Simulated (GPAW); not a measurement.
# Screening of a field by Ta2CS2 MXene monolayer, part 2 of 2

Wanted: the out-of-plane polarisability of Ta2CS2 MXene monolayer.

GPAW 26.7.0; GPAW, PAW setups; layer in a repeated cell with vacuum, relaxation of atoms and in-plane cell (the session's first sound run).

So far, dipole along the normal (e·Å): step 2 (relaxation) -1.0e-4; step 3 (plane waves, PBE) 5.3e-4; step 4 (field on) -0.0773.

## Step 5: In a field

Level of this step: GPAW, PAW setups; slab in vacuum (GPAW).

run.py reads:

```python
import json
import numpy as np
from ase import Atoms
from gpaw import GPAW, PW
from gpaw.external import ConstantElectricField

slab = Atoms(
    ['S', 'Ta', 'C', 'Ta', 'S'],
    positions=[
        [-0.00000, 1.89863, 9.00000],
        [1.64426, 0.94931, 10.62508],
        [0.00000, 0.00000, 11.81252],
        [-0.00000, 1.89863, 12.99995],
        [1.64426, 0.94931, 14.62504]],
    cell=[[3.28852, -0.0, 0.0], [-1.64426, 2.84794, 0.0], [0.0, 0.0, 23.625]],
    pbc=[True, True, False])

slab.calc = GPAW(mode=PW(500), xc='PBE', kpts={'size': (12, 12, 1), 'gamma': True},
                 occupations={'name': 'fermi-dirac', 'width': 0.05}, nbands='160%',
                 convergence={'density': 1e-05}, maxiter=200,
                 poissonsolver={'dipolelayer': 'xy'},
                 external=ConstantElectricField(-0.1, [0, 0, 1]),
                 symmetry={'tolerance': 1e-3}, txt='slab.txt')
result = {}
energy = slab.get_potential_energy()
fermi = slab.calc.get_fermi_level()
v = slab.calc.get_electrostatic_potential().mean((0, 1)) - fermi
n = slab.calc.get_pseudo_density().mean((0, 1))
L = slab.cell[2, 2]
z = np.arange(len(v)) * L / len(v)
low, high = slab.positions[:, 2].min(), slab.positions[:, 2].max()
below, above = np.interp([low - 6.8, high + 6.8], z, v)
slopes = [np.interp(x, z, np.gradient(v, z)) for x in (low - 6.8, high + 6.8)]
eps = np.array([[slab.calc.get_eigenvalues(k, s) for k in range(len(slab.calc.get_ibz_k_points()))]
                for s in range(slab.calc.get_number_of_spins())]) - fermi
top, bottom = eps[eps < 0].max(), eps[eps > 0].min()
dipole = slab.get_dipole_moment()[2]
print(f'energy {energy:.4f} eV, Fermi level {fermi:.4f} eV, dipole {dipole:.5f} e A')
print(f'potential 6.8 A off the faces, from the Fermi level: lower {below:.4f} eV, upper {above:.4f} eV')
print(f'slope of the potential there: lower {slopes[0]:.5f}, upper {slopes[1]:.5f} eV/A')
print(f'nearest levels on the mesh: {top:.4f} and {bottom:.4f} eV')
print('magnetic moment', round(slab.get_magnetic_moment(), 3))
result.update(energy=energy, fermi=fermi, dipole=dipole, below=below, above=above, slopes=slopes, edges=[top, bottom],
              z=z.tolist(), v=v.tolist(), n=n.tolist(), positions=slab.positions.tolist(),
              forces=slab.get_forces(apply_constraint=False).tolist(), moments=slab.get_magnetic_moments().tolist())
json.dump(result, open('result.json', 'w'))
```

Command:

```console
$ OMP_NUM_THREADS=1 OPENBLAS_NUM_THREADS=1 python run.py
```

What it wrote:

```text
energy -41.8464 eV, Fermi level -0.0434 eV, dipole -0.03863 e A
potential 6.8 A off the faces, from the Fermi level: lower 5.0121 eV, upper 5.7584 eV
slope of the potential there: lower 0.00001, upper -0.00001 eV/A
nearest levels on the mesh: -0.0010 and 0.0016 eV
magnetic moment 0.0
```

It took 7.5 min on 1 thread of Arm Neoverse V1, shared host; peak memory 0.61 GiB.

Numbers from this step:

```
dipole along the normal                                         : -0.03863 e·Å
levels nearest the Fermi level on the mesh                      : -0.001003, 0.001594 eV from the Fermi level
potential below the slab, the applied field's own ramp left out : 5.012 eV from the Fermi level
potential above the slab, the applied field's own ramp left out : 5.758 eV from the Fermi level
```

Table of electrostatic potential energy of an electron (without an applied field's), less the Fermi level, planar mean by z:

z (Å), electrostatic potential energy of an electron (without an applied field's), less the Fermi level, planar mean (eV) and a bar from the least value:
```
      0.0        5.4 ##############################
      0.5        5.0 #############################
      1.0        5.0 #############################
      1.5        5.0 #############################
      2.0        5.0 #############################
      2.5        5.0 #############################
      3.0        5.0 #############################
      3.5        5.0 #############################
      4.0        5.0 #############################
      4.5        5.0 #############################
      5.0        5.0 #############################
      5.5        5.0 #############################
      6.0        5.0 #############################
      6.5        5.0 #############################
      7.0        4.9 #############################
      7.5        4.6 #############################
      8.0        3.0 ###########################
      8.5       -4.1 ###################
      9.0      -17.6 #####
      9.5       -7.4 ################
     10.0       -9.2 ##############
     10.5      -21.2 #
     11.0      -16.0 ######
     11.5       -9.6 #############
     12.0      -10.7 ############
     12.5      -12.8 ##########
     13.0      -21.7 
     13.5      -11.8 ###########
     14.0       -5.6 ##################
     14.5      -15.8 ######
     15.0       -7.2 ################
     15.5        2.8 ###########################
     16.0        5.1 #############################
     16.5        5.6 ##############################
     17.0        5.7 ##############################
     17.5        5.8 ##############################
     18.0        5.8 ##############################
     18.5        5.8 ##############################
     19.0        5.8 ##############################
     19.5        5.8 ##############################
     20.0        5.8 ##############################
     20.5        5.8 ##############################
     21.0        5.8 ##############################
     21.5        5.8 ##############################
     22.0        5.8 ##############################
     22.5        5.8 ##############################
     23.0        5.8 ##############################
     23.5        5.5 ##############################
```

The dipole is now -0.0386 e Å, against 5.3e-4 in the run without a field.

## Step 6: Field on

Changes to run.py since step 5:

```diff
@@ -21,3 +21,3 @@
                  poissonsolver={'dipolelayer': 'xy'},
-                 external=ConstantElectricField(-0.1, [0, 0, 1]),
+                 external=ConstantElectricField(-0.05, [0, 0, 1]),
                  symmetry={'tolerance': 1e-3}, txt='slab.txt')
```

What it wrote:

```text
energy -41.8450 eV, Fermi level -0.0431 eV, dipole -0.01931 e A
potential 6.8 A off the faces, from the Fermi level: lower 5.1983 eV, upper 5.5715 eV
slope of the potential there: lower 0.00001, upper -0.00001 eV/A
nearest levels on the mesh: -0.0010 and 0.0016 eV
magnetic moment 0.0
```

The job ended after 7.5 min (1 thread; peak memory 0.61 GiB).

## Step 7: Field on

Changes to run.py since step 6:

```diff
@@ -21,3 +21,3 @@
                  poissonsolver={'dipolelayer': 'xy'},
-                 external=ConstantElectricField(-0.05, [0, 0, 1]),
+                 external=ConstantElectricField(0.05, [0, 0, 1]),
                  symmetry={'tolerance': 1e-3}, txt='slab.txt')
```

What it wrote:

```text
energy -41.8450 eV, Fermi level -0.0431 eV, dipole 0.01931 e A
potential 6.8 A off the faces, from the Fermi level: lower 5.5714 eV, upper 5.1983 eV
slope of the potential there: lower 0.00001, upper -0.00001 eV/A
nearest levels on the mesh: -0.0010 and 0.0016 eV
magnetic moment 0.0
```

Run time: 7.5 min. Hardware: 1 thread; peak memory 0.61 GiB.

## Step 8: In a field

Changes to run.py since step 7:

```diff
@@ -21,3 +21,3 @@
                  poissonsolver={'dipolelayer': 'xy'},
-                 external=ConstantElectricField(0.05, [0, 0, 1]),
+                 external=ConstantElectricField(0.1, [0, 0, 1]),
                  symmetry={'tolerance': 1e-3}, txt='slab.txt')
```

What it wrote:

```text
energy -41.8464 eV, Fermi level -0.0434 eV, dipole 0.03863 e A
potential 6.8 A off the faces, from the Fermi level: lower 5.7584 eV, upper 5.0121 eV
slope of the potential there: lower 0.00001, upper -0.00001 eV/A
nearest levels on the mesh: -0.0010 and 0.0016 eV
magnetic moment 0.0
```

Run time: 7.5 min. Hardware: 1 thread; peak memory 0.61 GiB.

The dipole is now 0.0386 e Å, against 5.3e-4 in the run without a field.

## Step 9: In a field

Changes to run.py since step 8:

```diff
@@ -21,3 +21,3 @@
                  poissonsolver={'dipolelayer': 'xy'},
-                 external=ConstantElectricField(0.1, [0, 0, 1]),
+                 external=ConstantElectricField(0.2, [0, 0, 1]),
                  symmetry={'tolerance': 1e-3}, txt='slab.txt')
```

What it wrote:

```text
energy -41.8522 eV, Fermi level -0.0444 eV, dipole 0.07726 e A
potential 6.8 A off the faces, from the Fermi level: lower 6.1332 eV, upper 4.6405 eV
slope of the potential there: lower 0.00001, upper -0.00001 eV/A
nearest levels on the mesh: -0.0010 and 0.0016 eV
magnetic moment 0.0
```

Elapsed: 7.5 min, on 1 thread; peak memory 0.61 GiB.

The electrostatic potential energy of an electron (without an applied field's), less the Fermi level, planar mean oscillates, so the rows of the table below give means over windows of 1.7 Å about each position, cut where the curve ends. Its maxima inside the range that stand out by 2 % of the span (Å: eV): 3.4: 6.13, 9.7: -5.27, 11.4: -9.15, 12.2: -9.30, 13.9: -6.07. Its minima: 9.0: -16.8, 10.6: -21.6, 11.8: -12.3, 13.0: -22.1, 14.6: -17.9.

Table of electrostatic potential energy of an electron (without an applied field's), less the Fermi level, planar mean by z; means over each step:

```
z (Å)  electrostatic potential energy of an electron (without an applied field's), less the Fermi level, planar mean (eV)
 0.85                                                                                                                6.05
 2.55                                                                                                                6.13
 4.25                                                                                                                6.13
 5.95                                                                                                                6.12
 7.65                                                                                                                4.32
 9.35                                                                                                               -9.92
11.05                                                                                                               -14.9
12.75                                                                                                               -15.2
14.45                                                                                                               -9.88
16.15                                                                                                                3.63
17.85                                                                                                                4.64
19.55                                                                                                                4.64
21.25                                                                                                                4.64
22.95                                                                                                                4.70
```

The dipole is now 0.0773 e Å, against 5.3e-4 in the run without a field.

## Step 10: In a field

Changes to run.py since step 9:

```diff
@@ -21,3 +21,3 @@
                  poissonsolver={'dipolelayer': 'xy'},
-                 external=ConstantElectricField(0.2, [0, 0, 1]),
+                 external=ConstantElectricField(0.3, [0, 0, 1]),
                  symmetry={'tolerance': 1e-3}, txt='slab.txt')
```

What it wrote:

```text
energy -41.8619 eV, Fermi level -0.0461 eV, dipole 0.11591 e A
potential 6.8 A off the faces, from the Fermi level: lower 6.5092 eV, upper 4.2697 eV
slope of the potential there: lower 0.00001, upper -0.00000 eV/A
nearest levels on the mesh: -0.0010 and 0.0016 eV
magnetic moment 0.0
```

The job ended after 7.5 min (1 thread; peak memory 0.61 GiB).

The dipole is now 0.116 e Å, against 5.3e-4 in the run without a field.

## Step 11: The series

The members are put on one axis.

This step: induced dipole against applied field (GPAW 26.7.0).

Table of dipole along the normal by field:

```
field (V/Å)  dipole along the normal (e·Å)
     -0.200                        -0.0773
     -0.100                        -0.0386
     -0.050                        -0.0193
      0.000                         5.3e-4
      0.050                         0.0193
      0.100                         0.0386
      0.200                         0.0773
      0.300                          0.116
```

## Step 12: A changed run

One more run, with changed settings.

This step: GPAW, PAW setups; slab in vacuum (GPAW 26.7.0).

Changes to run.py since step 10:

```diff
@@ -4,3 +4,2 @@
 from gpaw import GPAW, PW
-from gpaw.external import ConstantElectricField
 
@@ -15,3 +14,3 @@
     cell=[[3.28852, -0.0, 0.0], [-1.64426, 2.84794, 0.0], [0.0, 0.0, 23.625]],
-    pbc=[True, True, False])
+    pbc=[True, True, True])
 
@@ -19,5 +18,4 @@
                  occupations={'name': 'fermi-dirac', 'width': 0.05}, nbands='160%',
-                 convergence={'density': 1e-05}, maxiter=200,
+                 convergence={'density': 1e-05}, maxiter=50,
                  poissonsolver={'dipolelayer': 'xy'},
-                 external=ConstantElectricField(0.3, [0, 0, 1]),
                  symmetry={'tolerance': 1e-3}, txt='slab.txt')
```

What it wrote:

```text
AssertionError
```

It took 0.98 s on 1 thread; peak memory 0.15 GiB.

The input was rejected at the start.

The fault put into the input: a dipole layer in a cell that repeats along the normal (pbc_z = true).

## Step 13: Results

```json
{
  "work function, upper and lower face": "5.379 and 5.390 eV",
  "dipole along the normal": "5.3e-4 e Å",
  "induced dipole per field": "0.386 e Å per V/Å",
  "out-of-plane polarisability per area, α/(ε0 A)": "7.46 Å"
}
```

The field induces 0.386 e Å per V/Å, a polarisable thickness α/(ε0 A) of 7.46 Å beside 5.63 Å between the outermost nuclei. A perfect conductor would give the distance between its two image planes; a dielectric of thickness t gives t(1 - 1/ε). The induced dipole is linear in the field over this range. The small printed dipole stands for a step of -10 meV from the lower to the upper face, and the probes find -11 meV; values this small are near the numerical noise of both. The layer's cell and atoms come from the relaxation; spin-orbit coupling and temperature are left out.

[Logs are printed without paths, hosts, clocks, repeated set-up lines and the standing remarks that a program may print on its own settings, such as how far it seeks lower states.]

[Hosts, paths, dates, database ids (printed as entryN), source tags and the programs' standing remarks are cut or masked in the printed files.]
